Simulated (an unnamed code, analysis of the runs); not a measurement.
# From contact to tunnelling in a linear Ag chain, part 2 of 4

Aim: how does the conductance of a linear Ag chain fall as one bond is opened?

unnamed code; DFT PBE, plane waves, PAW; relaxation of a chain's period (the session's first sound run).

So far. Step 2 (Relaxation of atoms and period): The cell's length comes to 2.653 Å with no moment.

### Step 3. The wire at its relaxed period

This step: DFT PBE, plane waves, PAW; channels and complex bands of a perfect chain (unnamed code).

At the relaxed period the Bloch states of the perfect chain are found at each energy: those that move forward count the open channels, and those that decay describe how a disturbance dies away inside the wire itself. An energy step of 0.035 eV is under the 0.039 eV that the program asks for its thermal average at 300 K.

Input file input.yaml:

```yaml
crystal:
  lattice:
    - [7.5, 0.0, 0.0]
    - [0.0, 7.5, 0.0]
    - [0.0, 0.0, 2.6531019507]
  atoms:
    - { symbol: Ag, position: [0.5, 0.5, 0.0] }
kpoints:
  mp_grid: { grid: [1, 1, 31] }
scf:
  occupations: { method: fermi_dirac, width: 0.05 }
hamiltonian:
  xc: pbe
output:
  transmission:
    e_range: [-2, 2]
    de: 0.035
    kmesh: [1, 1]
    reduced_basis: true
    leads: [[0, 0]]
```

Command:

```bash
dft run input.yaml --threads 4 --pin off --max-ram 8192MiB --backend cpu --events-out ev --progress --plain --runs-dir out
```

Numbers of over 12 decimals in the logs are rounded to 6 here.

Output:

```text
[...]
Crystal: 1 atoms, lattice volume = 149.237 Å³
Basis set: ecut = 420 eV, 3009 PW (Γ)
Bands: 14, of which v1, the nominal top of the filled ones, is band 10 counted from 1 (9 counted from 0)
Symmetry: 16 space group operations
[...]
k-points: 16 of 31
[...]
SCF iter   1: F=—  HF=-7589.215455 eV  |F-HF|=—  |Δ(HF+E_count)|=         —  Δρ=1.34e-3  dr2=2.99e-3  ethr=1.77e-3  ⟨swp⟩=5.1  Hψ=1117  notcnv=0
[...]
SCF iter   6: F=-7589.217812 eV  HF=-7589.217812 eV  |F-HF|=5.34e-10  |Δ(HF+E_count)|=   1.08e-7  Δρ=1.11e-6  dr2=1.60e-9  ethr=3.23e-10  ⟨swp⟩=2.9  Hψ=745  notcnv=0
SCF 1 converged in 6 iterations: F = -7589.217812 eV  dr2 = 1.60e-9
[...]
transmission: 4 of 24 steps passed
transmission: 8 of 24 steps passed
[...]
transmission: 24 of 24 steps passed
SCF converged after 6 iterations
Free energy (F): -7589.217812 eV
[...]
Internal energy: -7589.213889 eV  (E = F + TS)
E sigma→0 (E₀):  -7589.215850 eV
Entropy (-TS):   -0.003923 eV (-3.923 meV/atom)
Fermi energy:    -2.588345 eV
[...]
--- Band table (eV; the first three rows and the last of 16) ---
  k-point 0: bands = [... 6 lower, -5.4196, -4.5482, -4.5482, -3.7191, 0.7233, 0.7233, 2.0964, 3.2861]
  k-point 1: bands = [... 6 lower, -5.4164, -4.5714, -4.5714, -3.7028, 0.7575, 0.7575, 2.1176, 3.3075]
  k-point 2: bands = [... 6 lower, -5.4070, -4.6390, -4.6390, -3.6536, 0.8582, 0.8582, 2.1812, 3.3715]
  k-point 15: bands = [... 6 lower, -5.1014, -5.1009, -4.3548, 1.1918, 3.1656, 5.8015, 5.8015, 6.9879]
--- Transmission ---
  basis      : 497 plane waves across, 4 finite elements along
  points     : 1, standing for a mesh of 1 x 1
  filling    : by the input's occupations and mesh, since the crystals that have channels conduct as metals do. If one of these is a semiconductor, that mesh has misplaced its level
  energies   : 115 from -2.000000 to 1.990000 eV about the Fermi level, 0.035000 eV apart; the leads are filled to 0.000000 eV, and channels, transmission and decay are at -0.005000 eV
  crystal 0  : Ag1, at the sites [0, 0], period 2.6531 Å: whole cells are its period
    offset         : up to 0.0000 Å between an atom of the period and one for which it stands
    filled         : 29.0 meV over the level at which it is neutral
    channels       : 1.000000e0 a spin
    conductance    : 1.3774e14 S/m² at 300 K; may be off by some 0.0 % by where its bands' edges are placed, 0.0 % from the distance to neutral
```

Elapsed: 7.7 s, on 4 threads of Intel Xeon Platinum 8375C at 2.90GHz (Ice Lake), shared host; peak memory 0.56 GiB.

Numbers from this step:

* energy at zero smearing: -7589.2159 eV
* channels at the energy nearest the Fermi level, one spin: 1
* conductance of the lead as this run defines it: 1.0000 G₀
* band gap: 0 eV

Open channels of the lead, one spin against energy, zero at the Fermi level:

| energy (eV) | open channels of the lead, one spin |
| --- | --- |
| -2.00 | 3 |
| -1.90 | 1 |
| -1.79 | 1 |
| -1.69 | 0 |
| -1.58 | 0 |
| -1.48 | 0 |
| -1.37 | 0 |
| -1.23 | 0 |
| -1.12 | 1 |
| -1.02 | 1 |
| -0.92 | 1 |
| -0.81 | 1 |
| -0.70 | 1 |
| -0.60 | 1 |
| -0.49 | 1 |
| -0.39 | 1 |
| -0.28 | 1 |
| -0.18 | 1 |
| -0.07 | 1 |
| -0.01 | 1 |
| 0.07 | 1 |
| 0.17 | 1 |
| 0.28 | 1 |
| 0.38 | 1 |
| 0.48 | 1 |
| 0.59 | 1 |
| 0.69 | 1 |
| 0.80 | 1 |
| 0.91 | 1 |
| 1.01 | 1 |
| 1.11 | 1 |
| 1.22 | 1 |
| 1.36 | 1 |
| 1.47 | 1 |
| 1.57 | 1 |
| 1.68 | 1 |
| 1.78 | 1 |
| 1.89 | 1 |
| 1.99 | 1 |

The slowest values at each energy, most degenerate partners merged, listed up to 1.5 1/Å. Im kz of the slowest decaying states against energy, zero at the Fermi level:

| energy (eV) | decay 1 (Å⁻¹) | decay 2 (Å⁻¹) | decay 3 (Å⁻¹) | decay 4 (Å⁻¹) |
| --- | --- | --- | --- | --- |
| -2.0000 | 0.574 | 0.777 | 0.777 | 1.36 |
| -1.7550 | 0.0364 | 0.218 | 0.484 | 0.889 |
| -1.5100 | 0.245 | 0.310 | 0.375 | 0.972 |
| -1.2650 | 0.221 | 0.346 | 0.370 | 1.04 |
| -0.9850 | 0.418 | 0.433 | 1.10 | 1.10 |
| -0.7400 | 0.449 | 0.497 | 1.14 | 1.14 |
| -0.4950 | 0.472 | 0.552 | 1.18 | 1.18 |
| -0.2500 | 0.489 | 0.600 | 1.17 | 1.21 |
| -0.0050 | 0.501 | 0.642 | 1.14 | 1.23 |
| 0.2400 | 0.507 | 0.680 | 1.11 | 1.21 |
| 0.4850 | 0.510 | 0.714 | 1.08 | 1.19 |
| 0.7650 | 0.507 | 0.748 | 1.04 | 1.16 |
| 1.0100 | 0.5 | 0.774 | 1.01 | 1.14 |
| 1.2550 | 0.489 | 0.798 | 0.977 | 1.12 |
| 1.5000 | 0.473 | 0.819 | 0.941 | 1.10 |
| 1.7450 | 0.452 | 0.838 | 0.904 | 1.07 |

By hand: the program gives 1.3774 × 10^14 S/m² over the cell's cross-section of 56.25 Å² = 5.625 × 10^-19 m², so one cell conducts 7.748 × 10^-5 S. Divided by G0 = 2e²/h = 7.748 × 10^-5 S this is 1.000 G0, a resistance of 12.9 kΩ.

At the computed energy nearest the Fermi level there are 1 channel a spin, and the thermal average gives 1.000 G₀.

### Step 4. The open system, stretch of the bond -0.2 Å

This step: DFT PBE, plane waves, PAW; transmission of a junction in a chain (unnamed code).

System of this step: linear Ag chain. The cell holds 12 atoms: 12 Ag. Its edges and angles: a = 7.500 Å, b = 7.500 Å, c = 31.637 Å, α = 90.0°, β = 90.0°, γ = 90.0°. Vacuum lies along a and b. The structure's axis is c.

The cell is now read as a scatterer between two semi-infinite leads, named by two sites one period apart. The scattering states in its self-consistent potential are matched to the leads' states at each energy. One point across is taken, as for a wire in vacuum.

Input file input.yaml:

```yaml
crystal:
  lattice:
    - [7.5, 0.0, 0.0]
    - [0.0, 7.5, 0.0]
    - [0.0, 0.0, 31.6372234086]
  atoms:
    - { symbol: Ag, position: [0.5, 0.5, 0.0] }
    - { symbol: Ag, position: [0.5, 0.5, 0.083860139] }
    - { symbol: Ag, position: [0.5, 0.5, 0.167720278] }
    - { symbol: Ag, position: [0.5, 0.5, 0.251580417] }
    - { symbol: Ag, position: [0.5, 0.5, 0.335440556] }
    - { symbol: Ag, position: [0.5, 0.5, 0.419300695] }
    - { symbol: Ag, position: [0.5, 0.5, 0.496839166] }
    - { symbol: Ag, position: [0.5, 0.5, 0.580699305] }
    - { symbol: Ag, position: [0.5, 0.5, 0.664559444] }
    - { symbol: Ag, position: [0.5, 0.5, 0.748419583] }
    - { symbol: Ag, position: [0.5, 0.5, 0.832279722] }
    - { symbol: Ag, position: [0.5, 0.5, 0.916139861] }
kpoints:
  mp_grid: { grid: [1, 1, 4] }
scf:
  occupations: { method: fermi_dirac, width: 0.05 }
hamiltonian:
  xc: pbe
output:
  transmission:
    e_range: [-2, 2]
    de: 0.035
    kmesh: [1, 1]
    reduced_basis: true
    leads: [[11, 0]]
  dos: { projected: true, e_range: [-4, 3] }
  write_potential: true
  write_density: true
  volumetric_format: npy
```

Output:

```text
[...]
Crystal: 12 atoms, lattice volume = 1779.594 Å³
Basis set: ecut = 420 eV, 34769 PW (Γ)
Bands: 137, of which v1, the nominal top of the filled ones, is band 114 counted from 1 (113 counted from 0)
Symmetry: 16 space group operations
[...]
k-points: 3 of 4
[...]
SCF iter   1: F=—  HF=-91070.476216 eV  |F-HF|=—  |Δ(HF+E_count)|=         —  Δρ=1.36e-3  dr2=5.70e-2  ethr=1.77e-3  ⟨swp⟩=8.0  Hψ=1774  notcnv=0  defer=1
[...]
SCF iter   8: F=-91070.501747 eV  HF=-91070.501747 eV  |F-HF|=2.18e-8  |Δ(HF+E_count)|=   2.92e-7  Δρ=1.05e-6  dr2=3.17e-8  ethr=4.39e-11  ⟨swp⟩=11.7  Hψ=1429  notcnv=0
SCF 1 converged in 8 iterations: F = -91070.501747 eV  dr2 = 3.17e-8
[...]
transmission: 40 of 240 steps passed
transmission: 80 of 240 steps passed
[...]
transmission: 240 of 240 steps passed
WARN: The output density's exchange-correlation potential varies sharply where the density is thin. Do not read a vacuum level from v_tot or v_xc, or from such a field of the output density. On a cell that repeats whose density bears no net charge and no dipole along the vacuum's axis use v_es (v_loc + v_h of the components); under efield.dipole_correction with no amplitude use v_es + v_field, which holds any externa [...]
SCF converged after 8 iterations
Free energy (F): -91070.501747 eV
[...]
Internal energy: -91070.459452 eV  (E = F + TS)
E sigma→0 (E₀):  -91070.480599 eV
Entropy (-TS):   -0.042295 eV (-3.525 meV/atom)
Fermi energy:    -2.602757 eV
[...]
--- Band table (eV) ---
  k-point 0: bands = [... 110 lower, -3.5954, -3.2703, -3.2477, -2.6135, -2.5949, -1.5322, -1.5088, 0.0187, ... 19 higher]
  k-point 1: bands = [... 110 lower, -3.5449, -3.3711, -3.1280, -2.8028, -2.3785, -1.8375, -1.1729, -0.3969, ... 19 higher]
  k-point 2: bands = [... 110 lower, -3.4787, -3.4540, -2.9871, -2.9664, -2.1353, -2.1114, -0.8064, -0.7879, ... 19 higher]
--- Transmission ---
  basis      : 497 plane waves across, 40 finite elements along
  points     : 1, standing for a mesh of 1 x 1
[...]
crystal 0  : Ag1, at the sites [11, 0], period 2.6531 Å, over 31.84 Å; its Hamiltonian steps by up to 0.8 meV
[...]
filled         : 0.4 meV under the level at which it is neutral
    channels       : 1.000000e0 a spin
[...]
junction   : crystal 0 to crystal 0, -0.63 to 28.36 Å
    transmission   : 9.952342e-1 a spin
    error estimate : 1.132439e-4 a spin from the reduction of the transverse basis, at the most 1.070839e-3 at -2.000000 eV
    conductance    : 1.3709e14 S/m² at 300 K (1.3709e14 on every other energy)
    error estimate : 0.0 % from the energy spacing and 0.0 % from band edges of the leads and from resonances (wavevectors taken as independent; lower de), 0.0 % from the reduction of the transverse basis, 0.0 % from the steps of its leads' Hamiltonians or their offsets (lay more layers), 0.0 % from the distance to neutral
    resistance     : 3.4934e-5 Ω µm² beyond half of each lead's own
```

It took 40 s on 4 threads; peak memory 3.2 GiB.

Numbers from this step:

| Quantity | Value |
| --- | --- |
| energy at zero smearing | -91070.4806 eV |
| transmission at the energy nearest the Fermi level, one spin | 0.9952 |
| step of the lead's Hamiltonian | 0.8 meV |
| conductance of the junction | 0.9953 G₀ |

The transmission, one spin by energy, zero at the Fermi level:

| energy (eV) | transmission, one spin |
| --- | --- |
| -2.000 | 2.15 |
| -1.790 | 0.597 |
| -1.615 | 0 |
| -1.405 | 0 |
| -1.195 | 0 |
| -0.985 | 0.886 |
| -0.810 | 0.963 |
| -0.600 | 0.982 |
| -0.390 | 0.990 |
| -0.215 | 0.993 |
| -0.005 | 0.995 |
| 0.205 | 0.995 |
| 0.415 | 0.995 |
| 0.590 | 0.995 |
| 0.800 | 0.996 |
| 1.010 | 0.997 |
| 1.185 | 0.997 |
| 1.395 | 0.998 |
| 1.605 | 0.998 |
| 1.815 | 0.999 |

Table of open channels of the lead, one spin by energy, zero at the Fermi level:

| energy (eV) | open channels of the lead, one spin |
| --- | --- |
| -2.00 | 3 |
| -1.90 | 1 |
| -1.79 | 1 |
| -1.69 | 0 |
| -1.58 | 0 |
| -1.48 | 0 |
| -1.37 | 0 |
| -1.23 | 0 |
| -1.12 | 0 |
| -1.02 | 1 |
| -0.92 | 1 |
| -0.81 | 1 |
| -0.70 | 1 |
| -0.60 | 1 |
| -0.49 | 1 |
| -0.39 | 1 |
| -0.28 | 1 |
| -0.18 | 1 |
| -0.07 | 1 |
| -0.01 | 1 |
| 0.07 | 1 |
| 0.17 | 1 |
| 0.28 | 1 |
| 0.38 | 1 |
| 0.48 | 1 |
| 0.59 | 1 |
| 0.69 | 1 |
| 0.80 | 1 |
| 0.91 | 1 |
| 1.01 | 1 |
| 1.11 | 1 |
| 1.22 | 1 |
| 1.36 | 1 |
| 1.47 | 1 |
| 1.57 | 1 |
| 1.68 | 1 |
| 1.78 | 1 |
| 1.89 | 1 |
| 1.99 | 1 |

Projected DOS an atom over height of the atomic layer and energy from the Fermi level. Layers: Ag Ag Ag Ag Ag Ag Ag Ag Ag Ag Ag Ag (hydrogen named only where alone); broadened by a Gaussian of 0.15 eV, since few k-points sample the long cell.

Ten even steps from '0' (0.2 states/eV) to '9' (10.0 states/eV), each cell a mean:
```
000000000000
000000000000
000000000000
000000000000
000000000000
000000000000
000000000000
000000000000
000000000000
001100001100
000001100000
000000000000
000001100000
222223322222
333322223333
555654456555
999997799999
656576675656
222232232222
223321123322
222223322222
000013310000
```
Columns: height of the atomic layer (Å) from 0 to 29.0; rows upwards: energy from the Fermi level (eV) from -3.98 to 1.47.

By hand: the program gives 1.3709 × 10^14 S/m² over the cell's cross-section of 56.25 Å² = 5.625 × 10^-19 m², so one cell conducts 7.711 × 10^-5 S. Divided by G0 = 2e²/h = 7.748 × 10^-5 S this is 0.995 G0, a resistance of 13.0 kΩ.

The conductance is 0.995 G₀, with 1 channel a spin open in the lead. The lead's Hamiltonian steps by 0.8 meV, which the program lets pass, though it counts in the error estimate.

### Step 5. Transmission, stretch of the bond 0.3 Å

The bond is now opened by 0.3 Å, the other bonds kept.

The cell differs from the one that the last finished run ended in (c 31.637 → 32.137 Å).

input.yaml, the sections that differ from step 4:

```yaml
crystal:
  lattice:
    - [7.5, 0.0, 0.0]
    - [0.0, 7.5, 0.0]
    - [0.0, 0.0, 32.1372234086]
  atoms:
    - { symbol: Ag, position: [0.5, 0.5, 0.0] }
    - { symbol: Ag, position: [0.5, 0.5, 0.082555419] }
    - { symbol: Ag, position: [0.5, 0.5, 0.165110838] }
    - { symbol: Ag, position: [0.5, 0.5, 0.247666258] }
    - { symbol: Ag, position: [0.5, 0.5, 0.330221677] }
    - { symbol: Ag, position: [0.5, 0.5, 0.412777096] }
    - { symbol: Ag, position: [0.5, 0.5, 0.504667485] }
    - { symbol: Ag, position: [0.5, 0.5, 0.587222904] }
    - { symbol: Ag, position: [0.5, 0.5, 0.669778323] }
    - { symbol: Ag, position: [0.5, 0.5, 0.752333742] }
    - { symbol: Ag, position: [0.5, 0.5, 0.834889162] }
    - { symbol: Ag, position: [0.5, 0.5, 0.917444581] }
# kpoints, scf, hamiltonian, output: as in step 4
```

Output:

```text
[...]
Crystal: 12 atoms, lattice volume = 1807.719 Å³
Basis set: ecut = 420 eV, 35435 PW (Γ)
Bands: 137, of which v1, the nominal top of the filled ones, is band 114 counted from 1 (113 counted from 0)
Symmetry: 16 space group operations
[...]
k-points: 3 of 4
[...]
SCF iter   1: F=—  HF=-91070.484339 eV  |F-HF|=—  |Δ(HF+E_count)|=         —  Δρ=1.27e-3  dr2=4.40e-2  ethr=1.77e-3  ⟨swp⟩=7.7  Hψ=1726  notcnv=0  defer=1
[...]
SCF iter   8: F=-91070.507739 eV  HF=-91070.507739 eV  |F-HF|=5.21e-9  |Δ(HF+E_count)|=   1.53e-7  Δρ=6.95e-7  dr2=1.33e-8  ethr=4.39e-11  ⟨swp⟩=4.0  Hψ=1088  notcnv=0
SCF 1 converged in 8 iterations: F = -91070.507739 eV  dr2 = 1.33e-8
[...]
transmission: 41 of 246 steps passed
transmission: 82 of 246 steps passed
[...]
transmission: 246 of 246 steps passed
[...]
SCF converged after 8 iterations
Free energy (F): -91070.507739 eV
[...]
Internal energy: -91070.465087 eV  (E = F + TS)
E sigma→0 (E₀):  -91070.486413 eV
Entropy (-TS):   -0.042652 eV (-3.554 meV/atom)
Fermi energy:    -2.631627 eV
[...]
--- Band table (eV) ---
  k-point 0: bands = [... 110 lower, -3.5941, -3.2856, -3.2530, -2.6503, -2.6162, -1.6077, -1.5571, -0.1009, ... 19 higher]
  k-point 1: bands = [... 110 lower, -3.5473, -3.3782, -3.1420, -2.8260, -2.4143, -1.8895, -1.2457, -0.4932, ... 19 higher]
  k-point 2: bands = [... 110 lower, -3.4870, -3.4546, -3.0119, -2.9781, -2.1903, -2.1429, -0.9047, -0.8587, ... 19 higher]
--- Transmission ---
  basis      : 497 plane waves across, 41 finite elements along
  points     : 1, standing for a mesh of 1 x 1
[...]
filled         : 3.4 meV over the level at which it is neutral
    channels       : 1.000000e0 a spin
[...]
junction   : crystal 0 to crystal 0, -0.63 to 28.86 Å
    transmission   : 9.831454e-1 a spin
[...]
conductance    : 1.3541e14 S/m² at 300 K (1.3541e14 on every other energy)
[...]
resistance     : 1.2527e-4 Ω µm² beyond half of each lead's own
```

Wall time 26 s (4 threads); peak memory 3.3 GiB; 95 s of CPU time.

Numbers from this step:

```yaml
energy_at_zero_smearing: -91070.4864 eV
transmission_at_the_energy_nearest_the_fermi_level_one_spin: 0.9831
step_of_the_lead_s_hamiltonian: 1.1 meV
conductance_of_the_junction: 0.9831 G₀
```

Table of transmission, one spin by energy, zero at the Fermi level:

energy (eV), transmission, one spin and a bar:
```
   -2.000       1.64 ##############################
   -1.790       0.43 ########
   -1.615       0.00 
   -1.405       0.00 
   -1.195       0.00 
   -0.985       0.80 ###############
   -0.810       0.92 #################
   -0.600       0.96 #################
   -0.390       0.97 ##################
   -0.215       0.98 ##################
   -0.005       0.98 ##################
    0.205       0.98 ##################
    0.415       0.98 ##################
    0.590       0.98 ##################
    0.800       0.98 ##################
    1.010       0.98 ##################
    1.185       0.99 ##################
    1.395       0.99 ##################
    1.605       0.99 ##################
    1.815       0.99 ##################
```

Projected DOS an atom over height of the atomic layer and energy from the Fermi level. Layers: Ag Ag Ag Ag Ag Ag Ag Ag Ag Ag Ag Ag (hydrogen named only where alone); broadened by a Gaussian of 0.15 eV, since few k-points sample the long cell.

Ten even steps from '0' (0.1 states/eV) to '9' (11.1 states/eV), each cell a mean:
```
000000000000
000000000000
000000000000
000000000000
000000000000
000000000000
000000000000
000000000000
000000000000
000100100000
000000000000
000000000000
000000000000
222211222222
222322322222
554555545555
888899888888
556466465555
222233222222
222322322222
222211222222
000000000000
```
Columns: height of the atomic layer (Å) from 2.65 to 32.1 (not evenly spaced); rows upwards: energy from the Fermi level (eV) from -3.98 to 1.47.

The conductance is 0.983 G₀, with 1 channel a spin open in the lead. The conductance is 0.99 times that of the last run that gave one. The lead's Hamiltonian steps by 1.1 meV, which the program lets pass, though it counts in the error estimate.

### Step 6. Landauer integrals

This step: Landauer integrals over the computed T(E), interpolated linearly between its energies (analysis of the runs above).

Conductance and thermopower are moments of T(E) over the thermal window; sliding the window along E stands for a gate that leaves T(E) rigid.

This step gave:

- conductance at 300 K, interpolated from T(E): 0.9830 G₀
- thermopower at 300 K: -0.02994 μV/K
- Lorenz number over L0: 0.9990

T(E) held rigid; rough near sharp steps of T(E). The conductance at 300 K by shift of the leads' level:

shift of the leads' level (eV), log10 conductance at 300 K (G₀) and a bar from the least value:
```
    -1.65       -2.0 
    -1.10       -0.6 #####################
    -0.95       -0.1 #############################
    -0.85        0.0 #############################
    -0.70        0.0 ##############################
    -0.55        0.0 ##############################
    -0.40        0.0 ##############################
    -0.30        0.0 ##############################
    -0.15        0.0 ##############################
     0.00        0.0 ##############################
     0.15        0.0 ##############################
     0.25        0.0 ##############################
     0.40        0.0 ##############################
     0.55        0.0 ##############################
     0.70        0.0 ##############################
     0.80        0.0 ##############################
     0.95        0.0 ##############################
     1.10        0.0 ##############################
     1.25        0.0 ##############################
     1.35        0.0 ##############################
     1.50        0.0 ##############################
     1.65        0.0 ##############################
```

T(E) held rigid; rough near sharp steps of T(E). Thermopower at 300 K against shift of the leads' level:

| shift of the leads' level (eV) | thermopower at 300 K (μV/K) |
| --- | --- |
| -1.65 | 390 |
| -1.10 | -143 |
| -0.95 | -12.6 |
| -0.85 | -4.12 |
| -0.70 | -1.17 |
| -0.55 | -0.535 |
| -0.40 | -0.459 |
| -0.30 | -0.378 |
| -0.15 | -0.192 |
| 0.00 | -0.0299 |
| 0.15 | 0.0584 |
| 0.25 | 0.0741 |
| 0.40 | 0.0468 |
| 0.55 | -0.0103 |
| 0.70 | -0.0625 |
| 0.80 | -0.0844 |
| 0.95 | -0.0959 |
| 1.10 | -0.0890 |
| 1.25 | -0.0742 |
| 1.35 | -0.0643 |
| 1.50 | -0.0530 |
| 1.65 | -0.0477 |

The two levels move by half the bias each and T(E) is held rigid. The current from the zero-bias T(E) by bias:

| bias (V) | current from the zero-bias T(E) (μA) |
| --- | --- |
| 0.000 | 0 |
| 0.100 | 7.62 |
| 0.200 | 15.2 |
| 0.300 | 22.8 |
| 0.400 | 30.4 |
| 0.500 | 38.0 |
| 0.600 | 45.6 |
| 0.700 | 53.2 |
| 0.800 | 60.8 |
| 0.900 | 68.3 |
| 1.000 | 75.8 |
| 1.100 | 83.4 |
| 1.200 | 90.9 |
| 1.300 | 98.4 |
| 1.400 | 106 |
| 1.500 | 113 |
| 1.600 | 121 |
| 1.700 | 128 |
| 1.800 | 135 |
| 1.900 | 142 |
| 2.000 | 149 |

By hand, Mott's formula: S = −(π²k²T/3e) d ln T/dE, and π²k²T/3e = 7.33 μV/K × eV at 300 K. The computed T is 0.983 at -0.075 eV and 0.983 at +0.065 eV, so d ln T/dE ≈ 0.00430 per eV and S ≈ -0.0315 μV/K, against -0.0299 from the integrals.

The thermopower is -0.0299 μV/K. The Lorenz ratio is 1.00, where the Wiedemann-Franz law gives 1. Moving the level by up to 0.1 eV either way gives -0.13 to 0.038 μV/K.

(Continued in part 3 of 4.)

[Logs are printed without paths, hosts, clocks, repeated set-up lines and the standing remarks that a program may print on its own settings, such as how far it seeks lower states.]

[Hosts, paths, dates, database ids (printed as entryN), source tags and the programs' standing remarks are cut or masked in the printed files.]
